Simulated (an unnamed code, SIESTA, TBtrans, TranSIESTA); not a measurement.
# Transport through 5 layers of Al in Li(110), on the host's in-plane sites, part 3 of 4

Which level of theory is enough for the transmission of 5 layers of Al in Li(110), on the host's in-plane sites? The current runs along the third cell vector; the first and last atoms are layers of the leads.

SIESTA 5.4.2, TranSIESTA 5.4.2, TBtrans 5.4.2 and the unnamed code; PBE, numerical atomic orbitals (DZP), PseudoDojo norm-conserving files converted to PSML; other levels are named step by step (the session's first sound run).

So far, transmission at the Fermi level: step 4 (T(E) at 0 V, case PBE, DZP) 0.292; step 5 (unnamed code, PBE, case plane waves) 0.311. Also open channels of the lead: step 4 0.861.

## (6) Self-consistent junction, 0 V

This step: PBE, numerical atomic orbitals (TZP), PseudoDojo norm-conserving files converted to PSML; open system by non-equilibrium Green functions (TranSIESTA 5.4.2).

Changed here: basis TZP, energy shift 0.002 Ry. A smaller basis is cheaper as a rule and a larger one more complete; the conductance shows what that is worth. The electrode was run again at this level first.

The input, DEV.fdf:

```
SystemLabel DEV
NumberOfAtoms 18
NumberOfSpecies 2
%block ChemicalSpeciesLabel
  1 3 Li
  2 13 Al
%endblock ChemicalSpeciesLabel
LatticeConstant 1.0 Ang
%block LatticeVectors
  3.440000 0.000000 0.000000
  1.720000 2.432447 0.000000
  0.000000 0.000000 41.472178
%endblock LatticeVectors
AtomicCoordinatesFormat Ang
%block AtomicCoordinatesAndAtomicSpecies
  0.000000 0.000000 1.216224 1
  1.720000 0.000000 3.648671 1
  0.000000 0.000000 6.081118 1
  1.720000 0.000000 8.513566 1
  0.000000 0.000000 10.946013 1
  1.720000 0.000000 13.378460 1
  0.000000 0.000000 15.579720 2
  1.720000 0.000000 17.549793 2
  0.000000 0.000000 19.519865 2
  1.720000 0.000000 21.489938 2
  0.000000 0.000000 23.460010 2
  1.720000 0.000000 25.661270 1
  0.000000 0.000000 28.093718 1
  1.720000 0.000000 30.526165 1
  0.000000 0.000000 32.958612 1
  1.720000 0.000000 35.391060 1
  0.000000 0.000000 37.823507 1
  1.720000 0.000000 40.255954 1
%endblock AtomicCoordinatesAndAtomicSpecies
XC.Functional GGA
XC.Authors PBE
PAO.BasisSize TZP
PAO.EnergyShift 0.002 Ry
PAO.SplitNorm 0.15
Mesh.Cutoff 300 Ry
ElectronicTemperature 300 K
Spin non-polarized
MaxSCFIterations 200
SCF.MustConverge true
SCF.DM.Tolerance 0.002
SCF.H.Tolerance 0.03 eV
TS.SCF.DM.Tolerance 0.0001
TS.SCF.H.Tolerance 2.205e-04 Ry
SCF.Mixer.Method Pulay
SCF.Mixer.Weight 0.05
SCF.Mixer.History 10
WriteMullikenPop 1
PAO.Polarization.NonPerturbative true
%block kgrid.MonkhorstPack
  8 0 0 0.0
  0 10 0 0.0
  0 0 2 0.0
%endblock kgrid.MonkhorstPack
%block TS.Elecs
  Left
  Right
%endblock TS.Elecs
%block TS.Elec.Left
  HS ELEC.TSHS
  DM-init bulk
  chemical-potential Left
  semi-inf-direction -A3
  electrode-position 1
  bulk true
  Eta 0.0001 eV
  Out-of-core true
  tbt.Out-of-core false
%endblock TS.Elec.Left
%block TS.Elec.Right
  HS ELEC.TSHS
  DM-init bulk
  chemical-potential Right
  semi-inf-direction +A3
  electrode-position end -1
  bulk true
  Eta 0.0001 eV
  Out-of-core true
  tbt.Out-of-core false
%endblock TS.Elec.Right
%block TS.ChemPots
  Left
  Right
%endblock TS.ChemPots
%block TS.ChemPot.Left
  mu V/2
  contour.eq
    begin
      C-Left
      T-Left
    end
%endblock TS.ChemPot.Left
%block TS.Contour.C-Left
  part circle
  from -70.0 eV + V/2 to -10 kT + V/2
  points 40
  method g-legendre
%endblock TS.Contour.C-Left
%block TS.Contour.T-Left
  part tail
  from prev to inf
  points 10
  method g-fermi
%endblock TS.Contour.T-Left
%block TS.ChemPot.Right
  mu -V/2
  contour.eq
    begin
      C-Right
      T-Right
    end
%endblock TS.ChemPot.Right
%block TS.Contour.C-Right
  part circle
  from -70.0 eV - V/2 to -10 kT - V/2
  points 40
  method g-legendre
%endblock TS.Contour.C-Right
%block TS.Contour.T-Right
  part tail
  from prev to inf
  points 10
  method g-fermi
%endblock TS.Contour.T-Right
TS.Elecs.Neglect.Principal true
TS.Contours.Eq.Pole 2.5 eV
%block TS.Contours.nEq
  neq
%endblock TS.Contours.nEq
%block TS.Contour.nEq.neq
  part line
  from -|V|/2 - 5 kT to |V|/2 + 5 kT
  delta 0.02 eV
  method mid-rule
%endblock TS.Contour.nEq.neq
Diag.ParallelOverK true
SaveElectrostaticPotential true
DM.UseSaveDM true
SolutionMethod transiesta
TS.Voltage 0 eV
TS.SCF.dQ.Converge false
TS.Contours.nEq.Eta 0.005 eV
```

The run is started by

```sh
> OMP_NUM_THREADS=1 mpirun -n 4 siesta DEV.fdf > long.scf0.out
```

What it wrote:

```text
[set-up: chosen lines alone; mixer, timer, moment and ruler lines and repeats of a warning are left out throughout]
                           *  WELCOME TO SIESTA  *
reinit: Reading from file DEV.fdf
reinit: System Label: DEV
Semicore shell(s) with  2 electrons included in the valence for Li
# WARNING: This information might be incomplete!
siesta: System type = bulk
initatomlists: Number of atoms, orbitals, and projectors:     18   176   194
redata: Spin configuration                          = none
redata: Mesh Cutoff                                 =   300.0000 Ry
redata: Max. number of SCF Iter                     =      200
Total number of electrons:    54.000000
siesta: k-grid: Number of k-points = 93
Electrode: Left has very few k-points in the semi-infinite direction, at least 20 is recommended.
ts: Voltage                                         =    0.0000 Volts
ts: Electronic temperature                          =  300.000000 K
ts: Solution method                                 =    BTD
ts:           >> Electrodes <<
ts: >> Left
ts:   Semi-infinite direction for electrode         = negative wrt. E3
ts:   Chemical shift                                =    0.000000 eV
ts:   Electronic temperature                        =  300.000000 K
ts:   Bulk H, S in electrode region                 =    T
ts: >> Right
ts:   Semi-infinite direction for electrode         = positive wrt. E3
ts:   Chemical shift                                =    0.000000 eV
ts:   Electronic temperature                        =  300.000000 K
ts:   Bulk H, S in electrode region                 =    T
ts:            >> Residual contour <<
ts:    Number of poles                              =   16
ts:          >> Equilibrium contour <<
 Left principal cell is perfect!
 Right principal cell is perfect!
Attempting to read DM, EDM from TSDE file... Failed...
Attempting to read DM from file... Failed...
transiesta: Initialization run using siesta
InitMesh: MESH = 30 x 30 x 450 = 405000
InitMesh: Mesh cutoff (required, used) =   300.000   315.296 Ry
[...]
iscf     Eharris(eV)        E_KS(eV)     FreeEng(eV)     dDmax    Ef(eV) dHmax(eV)
   scf:    1    -2550.137229    -2776.555681    -2776.572777  2.674325 -6.902837167.666476
   scf:    2     7856.791815      383.338623      383.329819  2.311499-10.857283**********
   scf:    3    -3197.806138    -2849.918544    -2849.937287  1.849243 -7.091467 55.858945
   scf:    4    -2859.262498    -2861.727400    -2861.747160  0.210774 -7.131191  6.155243
   scf:    5    -2861.834041    -2861.881808    -2861.901490  0.027696 -7.136538  2.259672
[... further lines left out ...]
ts-scf:  198     2755.795493     1141.536732     1141.536732********** -7.185072349.414782
ts-q:    26.220    11.489    -0.043    11.489    -5.025 -0.936E+01
ts-scf:  199     4046.784332     2369.607367     2369.607367********** -7.185072555.302037
ts-q:    19.404    11.489    -0.046    11.489    -6.243 -0.174E+02
ts-scf:  200     2871.196648      540.027756      540.027756********** -7.185072559.205739
SCF_NOT_CONV: SCF did not converge in maximum number of steps (required).
[...]
Stopping Program from Node:    0
```

The run stopped without converging, so none of its numbers is a property of the system.

The cycle did not converge within its cap.

## (7) The junction at zero bias, case energy shift 0.02 Ry

This step: PBE, numerical atomic orbitals (DZP), PseudoDojo norm-conserving files converted to PSML; open system by non-equilibrium Green functions (TranSIESTA 5.4.2).

Changed here: energy shift 0.02 Ry. The energy shift sets how far the orbitals reach: a smaller one gives longer tails, which matter for tunnelling. The electrode was run again at this level first.

Changes to DEV.fdf since step 6:

```diff
@@ -36,4 +36,4 @@
 XC.Authors PBE
-PAO.BasisSize TZP
-PAO.EnergyShift 0.002 Ry
+PAO.BasisSize DZP
+PAO.EnergyShift 0.02 Ry
 PAO.SplitNorm 0.15
```

The run is started by

```sh
> OMP_NUM_THREADS=1 mpirun -n 4 siesta DEV.fdf > short.scf0.out
```

What it wrote:

```text
[...]
initatomlists: Number of atoms, orbitals, and projectors:     18   143   194
siesta: k-grid: Number of k-points = 93
ts: Voltage                                         =    0.0000 Volts
Attempting to read DM, EDM from TSDE file... Failed...
Attempting to read DM from file... Failed...
InitMesh: MESH = 30 x 30 x 450 = 405000
[...]
iscf     Eharris(eV)        E_KS(eV)     FreeEng(eV)     dDmax    Ef(eV) dHmax(eV)
[...]
ts-scf:   12    -2983.720285    -2983.766274    -2983.766274  0.000679 -5.434659  0.123664
[...]
ts-scf:   14    -2983.787790    -2983.780895    -2983.780895  0.000192 -5.434659  0.004414
ts-q:    29.539    11.541     0.464    11.541     0.457  0.444E-03
ts-scf:   15    -2983.781877    -2983.781375    -2983.781375  0.000016 -5.434659  0.002432
[...]
SCF Convergence by DM+H criterion
max |DM_out - DM_in|         :     0.0000157416
max |H_out - H_in|      (eV) :     0.0024320524
     Q(TS) - Q(dev)          :     0.0004435143
SCF cycle converged after 15 iterations
Total charge                  [Q]  :     54.00044
Excess charge                [dQ]  :  4.43514E-04
siesta:         Total =   -2857.964049
siesta:         Fermi =      -5.434659
Job completed
```

Hardware: 4 MPI ranks.

The open region is not held to a fixed charge; it ends 4.4e-4 electron over neutrality, which is small.

## (8) Transmission at zero bias, case energy shift 0.02 Ry

This step: PBE, numerical atomic orbitals (DZP), PseudoDojo norm-conserving files converted to PSML; open system by non-equilibrium Green functions (TBtrans 5.4.2).

The input, TBT.fdf:

```
TS.Voltage 0 eV
%block TBT.k
  14 0 0 0.0
  0 18 0 0.0
  0 0 1 0.0
%endblock TBT.k
%block TBT.Contour.line
  from -1.02 eV to 1.02 eV
  delta 0.04 eV
  method mid-rule
%endblock TBT.Contour.line
TBT.T.Bulk true
TBT.DOS.Gf true
TBT.T.Eig 0
TBT.Elecs.Eta 0.0001 eV
%include DEV.fdf
```

The run is started by

```sh
> OMP_NUM_THREADS=1 mpirun -n 4 tbtrans TBT.fdf > short.tbt0.out
```

What it wrote:

```text
[set-up: chosen lines alone; mixer, timer, moment and ruler lines and repeats of a warning are left out throughout]
                           *  WELCOME TO TBtrans  *
reinit: Reading from file TBT.fdf
reinit: System Label: DEV
tbt: Number of transport k-points = 128
tbt: Electronic temperature (reference)             =  300.0000 K
tbt: No applied bias
tbt:           >> Electrodes <<
tbt: >> Left
tbt:   Chemical shift                               =    0.000000 eV
tbt:   Electronic temperature                       =  300.000000 K
[...]
tbt:   Electronic temperature                       =  300.000000 K
tbt:   Electrode self-energy imaginary Eta          =  0.1000E-03 eV
ts:              >> TBtrans contour <<
 Left principal cell is perfect!
 Right principal cell is perfect!
Region (10): [A]-device
  [ 5 -- 14 ]
  [ 1 -- 4 ]
  [ 5 -- 8 ]
  [ 15 -- 18 ]
  [ 12 -- 14 ]
Region (3): [TRI] device region
tbt: Estimated file size of DEV.TBT.nc: 3.644 MB
[...]
Currents (ensure entire Fermi function window):
Left -> Right, V [V] / I [A]:  0.00000     V /  0.00000     A
Left -> Right, V [V] / P [W]:  0.00000     V /  0.00000     W
```

Hardware: 4 MPI ranks.

One spin. Table of transmission by energy, zero at the Fermi level:

```
energy (eV)  transmission
     -1.000         0.306
     -0.920         0.333
     -0.880         0.340
     -0.840         0.350
     -0.800         0.337
     -0.720         0.330
     -0.640         0.313
     -0.600         0.294
     -0.520         0.286
     -0.440         0.286
     -0.360         0.284
     -0.320         0.283
     -0.240         0.278
     -0.160         0.279
     -0.120         0.285
     -0.040         0.293
      0.000         0.296
      0.040         0.298
      0.120         0.317
      0.160         0.317
      0.240         0.346
      0.320         0.369
      0.360         0.357
      0.440         0.325
      0.520         0.314
      0.600         0.300
      0.640         0.302
      0.720         0.350
      0.800         0.328
      0.880         0.294
      0.920         0.293
      1.000         0.258
```

The conductance is 0.297 G0, 1.8 % over that of the case PBE, DZP. Per area that is a resistance of 0.00364 Ω µm², or 2.39 fΩ m² once the contact resistance of the lead's 0.8631 channels (thermal mean) is taken off.

## (9) Self-consistent junction, 0 V, case basis TZP

This step: PBE, numerical atomic orbitals (TZP), PseudoDojo norm-conserving files converted to PSML; open system by non-equilibrium Green functions (TranSIESTA 5.4.2).

Changed here: basis TZP. A smaller basis is cheaper as a rule and a larger one more complete; the conductance shows what that is worth. The electrode was run again at this level first.

Changes to DEV.fdf since step 7:

```diff
@@ -36,4 +36,4 @@
 XC.Authors PBE
-PAO.BasisSize DZP
-PAO.EnergyShift 0.02 Ry
+PAO.BasisSize TZP
+PAO.EnergyShift 0.01 Ry
 PAO.SplitNorm 0.15
```

The run is started by

```sh
> OMP_NUM_THREADS=1 mpirun -n 4 siesta DEV.fdf > tzp.scf0.out
```

What it wrote:

```text
[...]
initatomlists: Number of atoms, orbitals, and projectors:     18   176   194
siesta: k-grid: Number of k-points = 93
ts: Voltage                                         =    0.0000 Volts
Attempting to read DM, EDM from TSDE file... Failed...
Attempting to read DM from file... Failed...
InitMesh: MESH = 30 x 30 x 450 = 405000
[...]
iscf     Eharris(eV)        E_KS(eV)     FreeEng(eV)     dDmax    Ef(eV) dHmax(eV)
[...]
ts-scf:   23    -2982.715475    -2982.721506    -2982.721506  0.000354 -6.092849  0.039955
[...]
ts-scf:   25    -2982.718572    -2982.721668    -2982.721668  0.000170 -6.092849  0.003677
ts-q:    29.539    11.527     0.463    11.527     0.471 -0.213E-03
ts-scf:   26    -2982.724344    -2982.723000    -2982.723000  0.000032 -6.092849  0.000682
[...]
SCF Convergence by DM+H criterion
max |DM_out - DM_in|         :     0.0000321627
max |H_out - H_in|      (eV) :     0.0006824583
     Q(TS) - Q(dev)          :    -0.0002133877
SCF cycle converged after 26 iterations
Total charge                  [Q]  :     53.99979
Excess charge                [dQ]  : -2.13388E-04
siesta:         Total =   -2860.231852
siesta:         Fermi =      -6.092849
Job completed
```

The open region is not held to a fixed charge; it ends 2.1e-4 electron under neutrality, which is small.

## (10) T(E) at 0 V, case basis TZP

This step: PBE, numerical atomic orbitals (TZP), PseudoDojo norm-conserving files converted to PSML; open system by non-equilibrium Green functions (TBtrans 5.4.2).

TBT.fdf is that of step 8.

The run is started by

```sh
> OMP_NUM_THREADS=1 mpirun -n 4 tbtrans TBT.fdf > tzp.tbt0.out
```

What it wrote:

```text
[set-up: chosen lines alone; mixer, timer, moment and ruler lines and repeats of a warning are left out throughout]
                           *  WELCOME TO TBtrans  *
reinit: Reading from file TBT.fdf
reinit: System Label: DEV
tbt: Number of transport k-points = 128
tbt: Electronic temperature (reference)             =  300.0000 K
tbt: No applied bias
tbt:           >> Electrodes <<
tbt: >> Left
tbt:   Chemical shift                               =    0.000000 eV
tbt:   Electronic temperature                       =  300.000000 K
[...]
tbt:   Electronic temperature                       =  300.000000 K
tbt:   Electrode self-energy imaginary Eta          =  0.1000E-03 eV
ts:              >> TBtrans contour <<
 Left principal cell is perfect!
 Right principal cell is perfect!
Region (10): [A]-device
  [ 5 -- 14 ]
  [ 1 -- 4 ]
  [ 5 -- 8 ]
  [ 15 -- 18 ]
  [ 11 -- 14 ]
Region (3): [TRI] device region
tbt: Estimated file size of DEV.TBT.nc: 4.466 MB
[...]
Currents (ensure entire Fermi function window):
Left -> Right, V [V] / I [A]:  0.00000     V /  0.00000     A
Left -> Right, V [V] / P [W]:  0.00000     V /  0.00000     W
```

One spin. Table of transmission by energy, zero at the Fermi level:

```
energy (eV)  transmission
     -1.000         0.305
     -0.920         0.332
     -0.880         0.339
     -0.840         0.346
     -0.800         0.338
     -0.720         0.328
     -0.640         0.313
     -0.600         0.296
     -0.520         0.285
     -0.440         0.284
     -0.360         0.276
     -0.320         0.276
     -0.240         0.284
     -0.160         0.279
     -0.120         0.290
     -0.040         0.291
      0.000         0.292
      0.040         0.300
      0.120         0.314
      0.160         0.314
      0.240         0.341
      0.320         0.364
      0.360         0.348
      0.440         0.323
      0.480         0.334
      0.520         0.315
      0.600         0.297
      0.640         0.296
      0.720         0.347
      0.800         0.315
      0.880         0.295
      0.920         0.290
      1.000         0.260
```

The conductance is 0.294 G0, 0.83 % over that of the case PBE, DZP. Per area that is a resistance of 0.00368 Ω µm², or 2.42 fΩ m² once the contact resistance of the lead's 0.8609 channels (thermal mean) is taken off.

## (11) Self-consistent junction, 0 V, case functional LDA

This step: LDA, numerical atomic orbitals (DZP), PseudoDojo norm-conserving files converted to PSML; open system by non-equilibrium Green functions (TranSIESTA 5.4.2).

Changed here: functional LDA. The functional moves the levels of the channel against the Fermi level. The electrode was run again at this level first.

Changes to DEV.fdf since step 9:

```diff
@@ -34,5 +34,5 @@
 %endblock AtomicCoordinatesAndAtomicSpecies
-XC.Functional GGA
-XC.Authors PBE
-PAO.BasisSize TZP
+XC.Functional LDA
+XC.Authors PW92
+PAO.BasisSize DZP
 PAO.EnergyShift 0.01 Ry
```

The run is started by

```sh
> OMP_NUM_THREADS=1 mpirun -n 4 siesta DEV.fdf > lda.scf0.out
```

What it wrote:

```text
[...]
initatomlists: Number of atoms, orbitals, and projectors:     18   143   194
siesta: k-grid: Number of k-points = 93
ts: Voltage                                         =    0.0000 Volts
Attempting to read DM, EDM from TSDE file... Failed...
Attempting to read DM from file... Failed...
InitMesh: MESH = 30 x 30 x 450 = 405000
[...]
iscf     Eharris(eV)        E_KS(eV)     FreeEng(eV)     dDmax    Ef(eV) dHmax(eV)
[...]
ts-scf:   15    -2969.646810    -2969.638766    -2969.638766  0.000351 -6.298066  0.008198
[...]
ts-scf:   17    -2969.652111    -2969.647569    -2969.647569  0.000249 -6.298066  0.003516
ts-q:    29.554    11.542     0.447    11.542     0.456 -0.339E-03
ts-scf:   18    -2969.649239    -2969.648404    -2969.648404  0.000035 -6.298066  0.002519
[...]
SCF Convergence by DM+H criterion
max |DM_out - DM_in|         :     0.0000346911
max |H_out - H_in|      (eV) :     0.0025191214
     Q(TS) - Q(dev)          :    -0.0003387194
SCF cycle converged after 18 iterations
Total charge                  [Q]  :     53.99966
Excess charge                [dQ]  : -3.38719E-04
siesta:         Total =   -2834.940619
siesta:         Fermi =      -6.298066
Job completed
```

The open region is not held to a fixed charge; it ends 3.4e-4 electron under neutrality, which is small.

[end of part 3 of 4]

[Logs are printed without paths, hosts, clocks, repeated set-up lines and the standing remarks that a program may print on its own settings, such as how far it seeks lower states.]

[Hosts, paths, dates, database ids (printed as entryN), source tags and the programs' standing remarks are cut or masked in the printed files.]

[The hand estimate by Mott's formula is printed only where it lies within 25 % of the full integral.]
